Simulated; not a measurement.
# Molecular dynamics of glassy 58SiO2-11Na2O-13BaO-18CaO (mol %) (102 atoms), part 2 of 3

Wanted: a short trajectory of glassy 58SiO2-11Na2O-13BaO-18CaO (mol %) (102 atoms) with its pair distributions.

Kohn-Sham DFT, PBE, PAW (set soft_2), plane waves.

The cell: 22 Si, 8 Na, 5 Ba, 7 Ca and 60 O. The quench rate of 50 K/ps far exceeds what a furnace or splat quench reaches. The starting topology of bonds comes from the classical model. The Brillouin zone is sampled at Γ only, in a cell whose shortest periodic width is 11 Å. The levels lack spin–orbit coupling.

So far. Step 2 (Single point at the start): The r.m.s. force component of 1.5 eV/Å sets the starting point.

## (3) Dynamics at 900 K

A Langevin thermostat couples each atom to a heat bath, at the price of damped dynamics. The time step is 1.0 fs.

input.yaml

```yaml
crystal:
  lattice:
    - [11.39575, 0.0, 0.0]
    - [0.0, 11.39575, 0.0]
    - [0.0, 0.0, 11.39575]
  atoms:
    [... the 102 atom lines of step 2 ...]
kpoints:
  mp_grid: { grid: [1, 1, 1] }
hamiltonian:
  xc: pbe
scf:
  occupations: { method: fermi_dirac, width: 0.078 }
output:
  forces: true
md:
  timestep: 1.0
  n_steps: 200
  ensemble: nvt_langevin
  temperature: 900
  initial_velocities: maxwell_boltzmann
  seed: 5675
```

Command:

```console
$ dft run input.yaml --threads 4 --pin off --max-ram 8192MiB --backend cpu --events-out ev --progress --plain --runs-dir out
```

Numbers of over 12 decimals in the logs are rounded to 6 here.

The program printed:

```text
Warning: md: disabling space-group detection — thermal motion breaks the input geometry's symmetry, so no spatial operation reduces the k-mesh or symmetrises the density; time reversal is kept, so that k and −k are solved as one point where they differ and the mesh holds both, and exact exchange and, on two spinor components, a DFT+U term hold to it where the run has them: [...]
[...]
Crystal: 102 atoms, lattice volume = 1479.888 Å³
Basis set: ecut = 420 eV, 28887 PW (Γ), exchange–correlation on 160×160×160 points (8 copies of the dense FFT grid, shifted against one another)
Bands: 422, of which v1, the nominal top of the filled ones, is band 320 counted from 1 (319 counted from 0)
Symmetry: 1 space group operations
k-points: 1
[...]
SCF iter   1: F=—  HF=-102507.557839 eV  |F-HF|=—  |Δ(HF+E_count)|=         —  Δρ=2.10e-3  dr2=8.09e-2  ethr=1.77e-3  ⟨swp⟩=7.0  Hψ=2121  notcnv=0  defer=70
[...]
SCF iter  10: F=-102507.568737 eV  HF=-102507.568737 eV  |F-HF|=1.42e-8  |Δ(HF+E_count)|=   4.00e-8  Δρ=1.38e-6  dr2=2.96e-8  ethr=1.56e-11  ⟨swp⟩=4.0  Hψ=1243  notcnv=0
SCF 1 converged in 10 iterations: F = -102507.568737 eV  dr2 = 2.96e-8
[...]
md step     0: t =     0.00 fs  T =   891.2 K  F+E_penalty+E_count = -102507.56873663 eV  E_kin = 11.749734 eV  (10 SCF iters)
[... from here on, the SCF cycles and remarks between the steps are left out ...]
md step     1: t =     1.00 fs  T =   883.0 K  F+E_penalty+E_count = -102507.41908521 eV  E_kin = 11.641825 eV  (9 SCF iters)
md step     2: t =     2.00 fs  T =   901.1 K  F+E_penalty+E_count = -102507.31448544 eV  E_kin = 11.880431 eV  (9 SCF iters)
md step     3: t =     3.00 fs  T =   912.5 K  F+E_penalty+E_count = -102507.25593059 eV  E_kin = 12.030652 eV  (9 SCF iters)
md step     4: t =     4.00 fs  T =   935.8 K  F+E_penalty+E_count = -102507.24217704 eV  E_kin = 12.338245 eV  (9 SCF iters)
md step     5: t =     5.00 fs  T =   953.0 K  F+E_penalty+E_count = -102507.26658486 eV  E_kin = 12.564710 eV  (6 SCF iters)
md step     6: t =     6.00 fs  T =   963.1 K  F+E_penalty+E_count = -102507.35884077 eV  E_kin = 12.697496 eV  (6 SCF iters)
md step     7: t =     7.00 fs  T =   956.2 K  F+E_penalty+E_count = -102507.49449648 eV  E_kin = 12.607154 eV  (6 SCF iters)
md step     8: t =     8.00 fs  T =   944.0 K  F+E_penalty+E_count = -102507.63975300 eV  E_kin = 12.445958 eV  (7 SCF iters)
md step     9: t =     9.00 fs  T =   966.1 K  F+E_penalty+E_count = -102507.78972239 eV  E_kin = 12.737609 eV  (6 SCF iters)
md step    10: t =    10.00 fs  T =   978.6 K  F+E_penalty+E_count = -102507.94167064 eV  E_kin = 12.902559 eV  (9 SCF iters)
md step    11: t =    11.00 fs  T =   990.7 K  F+E_penalty+E_count = -102508.05745837 eV  E_kin = 13.061692 eV  (6 SCF iters)
md step    12: t =    12.00 fs  T =   981.5 K  F+E_penalty+E_count = -102508.09497774 eV  E_kin = 12.940968 eV  (6 SCF iters)
md step    13: t =    13.00 fs  T =   976.7 K  F+E_penalty+E_count = -102508.07046513 eV  E_kin = 12.876891 eV  (7 SCF iters)
md step    14: t =    14.00 fs  T =   976.7 K  F+E_penalty+E_count = -102507.97576764 eV  E_kin = 12.877788 eV  (6 SCF iters)
md step    15: t =    15.00 fs  T =   981.0 K  F+E_penalty+E_count = -102507.78056636 eV  E_kin = 12.934299 eV  (7 SCF iters)
md step    16: t =    16.00 fs  T =   952.9 K  F+E_penalty+E_count = -102507.48697324 eV  E_kin = 12.563990 eV  (6 SCF iters)
md step    17: t =    17.00 fs  T =   924.4 K  F+E_penalty+E_count = -102507.10279382 eV  E_kin = 12.187944 eV  (6 SCF iters)
md step    18: t =    18.00 fs  T =   902.0 K  F+E_penalty+E_count = -102506.62927770 eV  E_kin = 11.893091 eV  (7 SCF iters)
md step    19: t =    19.00 fs  T =   878.8 K  F+E_penalty+E_count = -102506.08778555 eV  E_kin = 11.586470 eV  (6 SCF iters)
md step    20: t =    20.00 fs  T =   820.3 K  F+E_penalty+E_count = -102505.51813866 eV  E_kin = 10.815133 eV  (9 SCF iters)
md step    21: t =    21.00 fs  T =   800.4 K  F+E_penalty+E_count = -102504.96991305 eV  E_kin = 10.553532 eV  (6 SCF iters)
md step    22: t =    22.00 fs  T =   781.8 K  F+E_penalty+E_count = -102504.48061673 eV  E_kin = 10.307672 eV  (6 SCF iters)
md step    23: t =    23.00 fs  T =   766.4 K  F+E_penalty+E_count = -102504.04927494 eV  E_kin = 10.104977 eV  (6 SCF iters)
[...]
md step   193: t =   193.00 fs  T =   849.9 K  F+E_penalty+E_count = -102506.33759702 eV  E_kin = 11.205200 eV  (7 SCF iters)
md step   194: t =   194.00 fs  T =   839.6 K  F+E_penalty+E_count = -102506.48142595 eV  E_kin = 11.069139 eV  (7 SCF iters)
md step   195: t =   195.00 fs  T =   849.5 K  F+E_penalty+E_count = -102506.62148652 eV  E_kin = 11.200131 eV  (7 SCF iters)
md step   196: t =   196.00 fs  T =   843.3 K  F+E_penalty+E_count = -102506.75309218 eV  E_kin = 11.118945 eV  (6 SCF iters)
md step   197: t =   197.00 fs  T =   857.6 K  F+E_penalty+E_count = -102506.88440155 eV  E_kin = 11.306950 eV  (7 SCF iters)
md step   198: t =   198.00 fs  T =   883.3 K  F+E_penalty+E_count = -102507.01715804 eV  E_kin = 11.645704 eV  (6 SCF iters)
md step   199: t =   199.00 fs  T =   909.5 K  F+E_penalty+E_count = -102507.12618210 eV  E_kin = 11.990977 eV  (6 SCF iters)
md step   200: t =   200.00 fs  T =   907.2 K  F+E_penalty+E_count = -102507.18697094 eV  E_kin = 11.961305 eV  (9 SCF iters)
SCF converged after 9 iterations
Free energy (F): -102507.186971 eV
[...]
Internal energy: -102507.186971 eV  (E = F + TS)
E sigma→0 (E₀):  -102507.186971 eV
Entropy (-TS):   -0.000000 eV (-0.000 meV/atom)
Fermi energy:    6.663449 eV
[...]
--- Forces (eV/Å), atoms counted from 1 ---
  atom   1  Si    -1.14388588     0.05771267     2.75890102
  atom   2  Si     0.68544380     2.06814165    -0.37461755
  atom   3  Si    -0.31545723    -0.60008735     0.63623304
  atom   4  Si     0.21907176     1.10736479    -2.07197866
  atom   5  Si     1.63647329     1.44498707     2.58542367
  atom   6  Si    -3.17482029     1.08845531    -0.10676431
  atom   7  Si     1.22589105    -1.05637488    -1.70449455
  atom   8  Si     1.12417071    -2.28200436     0.25370755
  atom   9  Si     0.78426327     2.98802775    -1.64473755
  atom  10  Si     1.39859637    -2.23556157     2.38363788
  atom  11  Si     3.11817776    -2.50378201    -1.00881338
  atom  12  Si     0.29656717    -1.03699397     0.19055071
  atom  13  Si    -0.30579398    -2.29635756     4.85661607
  atom  14  Si    -1.79544151    -2.16361282    -0.56181613
[...]
atom 101  O     -1.48334272    -1.18452377     0.06571664
  atom 102  O     -1.74427787     0.21014720     0.71508655
  max |Σ_I F_I| component: 1.18e-4 eV/Å
--- MD trajectory: 200 steps, t = 0.0 → 200.0 fs ---
  final state: T = 907.2 K   F+E_penalty+E_count = -102507.18697094 eV   E_kin = 11.961305 eV
```

Wall time 38 min (4 threads of Arm Neoverse V2, shared host); peak memory 2.2 GiB.

The program notes that it switched symmetry off.

The trajectory, sampled:

```
time (fs)  T (K)  potential (meV/atom)
      0.0    891                   0.0
     13.0    977                  -4.9
     27.0    751                  39.6
     40.0    927                  11.7
     53.0    975                  12.0
     67.0    884                  18.6
     80.0    961                   9.7
     93.0    892                  18.5
    107.0    920                   7.9
    120.0    867                   9.1
    133.0    859                   4.8
    147.0    860                  11.0
    160.0    820                   9.8
    173.0    811                  13.1
    187.0    766                  20.7
    200.0    907                   3.7
```

Mean square displacement from the first frame to the last: Si 0.050 Å², Na 0.35 Å², Ba 0.071 Å², Ca 0.17 Å², O 0.12 Å².

Mean square displacement against time lag:

```csv
time lag (fs),Ba (Å²),Ca (Å²),Na (Å²),O (Å²),Si (Å²)
1.0,1.2e-5,4.9e-5,8.3e-5,1.4e-4,7.8e-5
5.0,3.0e-4,0.00120,0.00206,0.00339,0.00188
9.0,9.3e-4,0.00377,0.00655,0.0103,0.00561
17.0,0.00308,0.0125,0.0223,0.0300,0.0155
21.0,0.00452,0.0183,0.0330,0.0405,0.0201
25.0,0.00614,0.0248,0.0452,0.0506,0.0238
29.0,0.00790,0.0318,0.0587,0.0602,0.0267
34.0,0.0102,0.0410,0.0767,0.0716,0.0296
42.0,0.0143,0.0560,0.107,0.0886,0.0341
46.0,0.0164,0.0635,0.123,0.0961,0.0364
50.0,0.0185,0.0709,0.138,0.103,0.0388
54.0,0.0207,0.0780,0.152,0.108,0.0411
58.0,0.0228,0.0848,0.166,0.112,0.0433
67.0,0.0277,0.0987,0.194,0.119,0.0479
71.0,0.0299,0.104,0.205,0.122,0.0498
75.0,0.0321,0.109,0.215,0.125,0.0517
79.0,0.0343,0.113,0.224,0.129,0.0536
83.0,0.0365,0.116,0.233,0.133,0.0555
91.0,0.0411,0.120,0.249,0.140,0.0588
95.0,0.0434,0.121,0.255,0.143,0.0600
100.0,0.0464,0.122,0.263,0.146,0.0609
```

Over the second half of 200 fs the temperature averages 845 K with swings of 40 K r.m.s. From first frame to last Na has the largest mean square displacement, 0.35 Å² at the end; the farthest move is 1.02 Å. The count of bonds goes from 216 in the first frame to 217 in the last, by one set of cutoffs: 11 pairs passed out of them and 12 came within. The run spans 0.20 ps, too short for its means to be equilibrium values.

## (4) Structure statistics late in the run

The g(r) is a mean over the second half; what follows it is taken at the last frame.

Bonds before and after, by the cutoffs listed below:

```csv
pair,bonds before,bonds after,mean before (Å),mean after (Å),spread before (Å),spread after (Å)
O-Si,88,88,1.609,1.652,0.056,0.058
O-Na,41,42,2.528,2.475,0.246,0.247
O-Ca,43,43,2.496,2.493,0.234,0.273
O-Ba,44,44,3.045,2.981,0.270,0.316
```

Density 3.06 g/cm³, 14.51 Å³ an atom.

Mean of 14 frames. g(r), total and by pair (bins of 0.2 Å):

```csv
r (Å),total,O-O,O-Si,O-Na,O-Ca,O-Ba,Si-Si
1.40,0.01,0.00,0.04,0.00,0.00,0.00,0.00
1.60,2.92,0.00,11.52,0.00,0.00,0.00,0.00
1.80,0.73,0.00,2.90,0.00,0.00,0.00,0.00
2.00,0.06,0.00,0.01,0.37,0.29,0.00,0.00
2.20,0.48,0.00,0.00,2.11,3.47,0.03,0.00
2.40,0.72,0.51,0.00,2.59,3.21,0.68,0.00
2.60,1.56,3.11,0.00,2.25,1.67,2.01,0.00
2.80,1.21,2.46,0.02,0.86,0.79,2.00,0.36
3.00,0.89,0.93,0.13,0.63,0.53,2.00,3.21
3.20,0.88,0.79,0.33,0.66,0.31,1.85,2.97
3.40,0.90,0.81,0.88,0.73,0.29,1.00,0.74
3.60,1.02,0.81,1.20,0.79,0.65,0.62,0.08
3.80,1.04,0.70,1.50,0.76,0.77,0.85,0.25
4.00,1.08,0.75,1.73,0.92,0.92,0.53,0.39
4.20,1.12,0.77,1.87,1.14,1.31,0.70,0.69
4.40,1.01,0.86,1.17,1.06,1.18,1.20,1.49
4.60,0.97,1.00,0.73,1.36,1.23,1.05,1.42
4.80,1.02,1.33,0.59,1.21,1.19,0.99,0.90
5.00,0.98,1.18,0.71,0.95,1.24,1.19,0.87
5.20,1.01,1.24,0.75,1.01,0.89,1.59,0.85
5.40,0.96,1.05,0.92,0.90,0.79,1.24,1.19
5.60,0.90,0.92,0.87,0.97,0.72,0.96,1.16
```

Bonds by pair of elements; cutoffs follow the first minimum of g(r), held within bounds set by covalent radii, and pairs that aren't listed don't count as bonded:

```csv
pair A-B,cutoff (Å),bonds,mean length (Å),spread (Å),shortest (Å),B about A,A about B
O-Si,2.16,88,1.65,0.058,1.52,1.47,4
O-Na,3.02,42,2.48,0.247,2.02,0.7,5.25
O-Ca,3.22,43,2.49,0.273,2.08,0.717,6.14
O-Ba,3.58,44,2.98,0.316,2.28,0.733,8.8
```

How many atoms have how many bonded neighbours:

```csv
element,mean,2,3,4,5,6,7,8,10
Ba,8.8,0,0,0,0,0,0,3,2
Ca,6.14,0,0,0,2,2,3,0,0
Na,5.25,0,0,2,3,2,1,0,0
O,3.62,3,26,22,9,0,0,0,0
Si,4,0,0,22,0,0,0,0,0
```

Bond angles, per cent of each kind in bins of 5°:

```
angle (°)  O-Si-O  O-Ca-O  O-Na-O  Ba-O-Si
    50–55     0.0     1.8     0.0      0.0
    55–60     0.0     6.2     5.4      0.0
    60–65     0.0     1.8     7.5      0.0
    65–70     0.0     4.4     4.3      0.0
    70–75     0.0     8.0     4.3      1.8
    75–80     0.0     8.0     2.1      5.3
    80–85     0.0     9.7     6.5      7.0
    85–90     0.0     7.1     8.6      8.8
    90–95     2.3     3.5     6.5     10.5
   95–100    12.9     1.8     4.3     15.8
  100–105    20.5     5.3     7.5      3.5
  105–110    15.2     7.1     5.4     10.5
  110–115    21.2     7.1     7.5      8.8
  115–120    19.7     2.6     3.2      7.0
  120–125     6.8     3.5     2.1      3.5
  125–130     1.5     0.9     1.1      5.3
  130–135     0.0     1.8     4.3      5.3
  135–140     0.0     8.0     2.1      0.0
  140–145     0.0     1.8     5.4      3.5
  145–150     0.0     0.9     2.1      1.8
  150–155     0.0     2.6     3.2      0.0
  155–160     0.0     0.9     4.3      0.0
  160–165     0.0     0.9     2.1      0.0
  165–170     0.0     2.6     0.0      0.0
  170–175     0.0     0.9     0.0      1.8
  175–180     0.0     0.9     0.0      0.0
```

Bond angles (no mean is given where the spread exceeds 20°):

| angle | count | mean (°) | spread (°) |
| --- | --- | --- | --- |
| O-Si-O | 132 | 109 | 7.9 |
| O-Ca-O | 113 | - | - |
| O-Na-O | 93 | - | - |
| Ba-O-Si | 57 | - | - |

Oxygen atoms by the number of network formers (Si, P, Ge, B, Al, As, Ga) bound to them:

```
network formers bound to O  O atoms  per cent
                         0        1       1.7
                         1       30        50
                         2       29      48.3
```

Network units: each former by its oxygen neighbours and how many of them bridge to another former:

| former | O neighbours | bridging O | atoms |
| --- | --- | --- | --- |
| Si | 4 | 1 | 2 |
| Si | 4 | 2 | 6 |
| Si | 4 | 3 | 12 |
| Si | 4 | 4 | 2 |

Bond length by coordination (bonds to H left out):

```csv
element,coordination,atoms,mean bond length (Å)
Ba,8,3,2.94
Ba,10,2,3.04
Ca,5,2,2.43
Ca,6,2,2.47
Ca,7,3,2.54
Na,4,2,2.42
Na,5,3,2.48
Na,6,2,2.45
Na,7,1,2.57
O,2,3,1.65
O,3,26,2.11
O,4,22,2.33
O,5,9,2.41
```

Rings of the network by King's shortest-path rule, up to 12 atoms, one path for each pair of neighbours; H, halogens, alkali and alkaline-earth atoms are left out, and the last column divides by all other atoms, bonded or not:

| ring size (atoms) | rings | per network atom |
| --- | --- | --- |
| 8 | 1 | 0.012 |
| 10 | 1 | 0.012 |
| 12 | 1 | 0.012 |

Counting bonds as in the table, 60 % of Ba atoms have 8, 43 % of Ca atoms have 7, 38 % of Na atoms have 5 and 43 % of O atoms have 3 bonded neighbours. The O-Si-O angle averages 109° with a spread of 8°. 48 % of the oxygens bridge two formers (Si) and 50 % are non-bridging; 2 % join none. The commonest Si unit has 4 oxygens, 3 of them shared with other formers (12 of 22 atoms). Rings of 8, 10 and 12 atoms are the most common (33 % each of those counted); sizes run from 8 to 12, where the search stops.

(Continued in part 3 of 3.)

[Logs are printed without paths, hosts, clocks, repeated set-up lines and the standing remarks that a program may print on its own settings, such as how far it seeks lower states.]

[Hosts, paths, dates, database ids (printed as entryN), source tags and the programs' standing remarks are cut or masked in the printed files.]
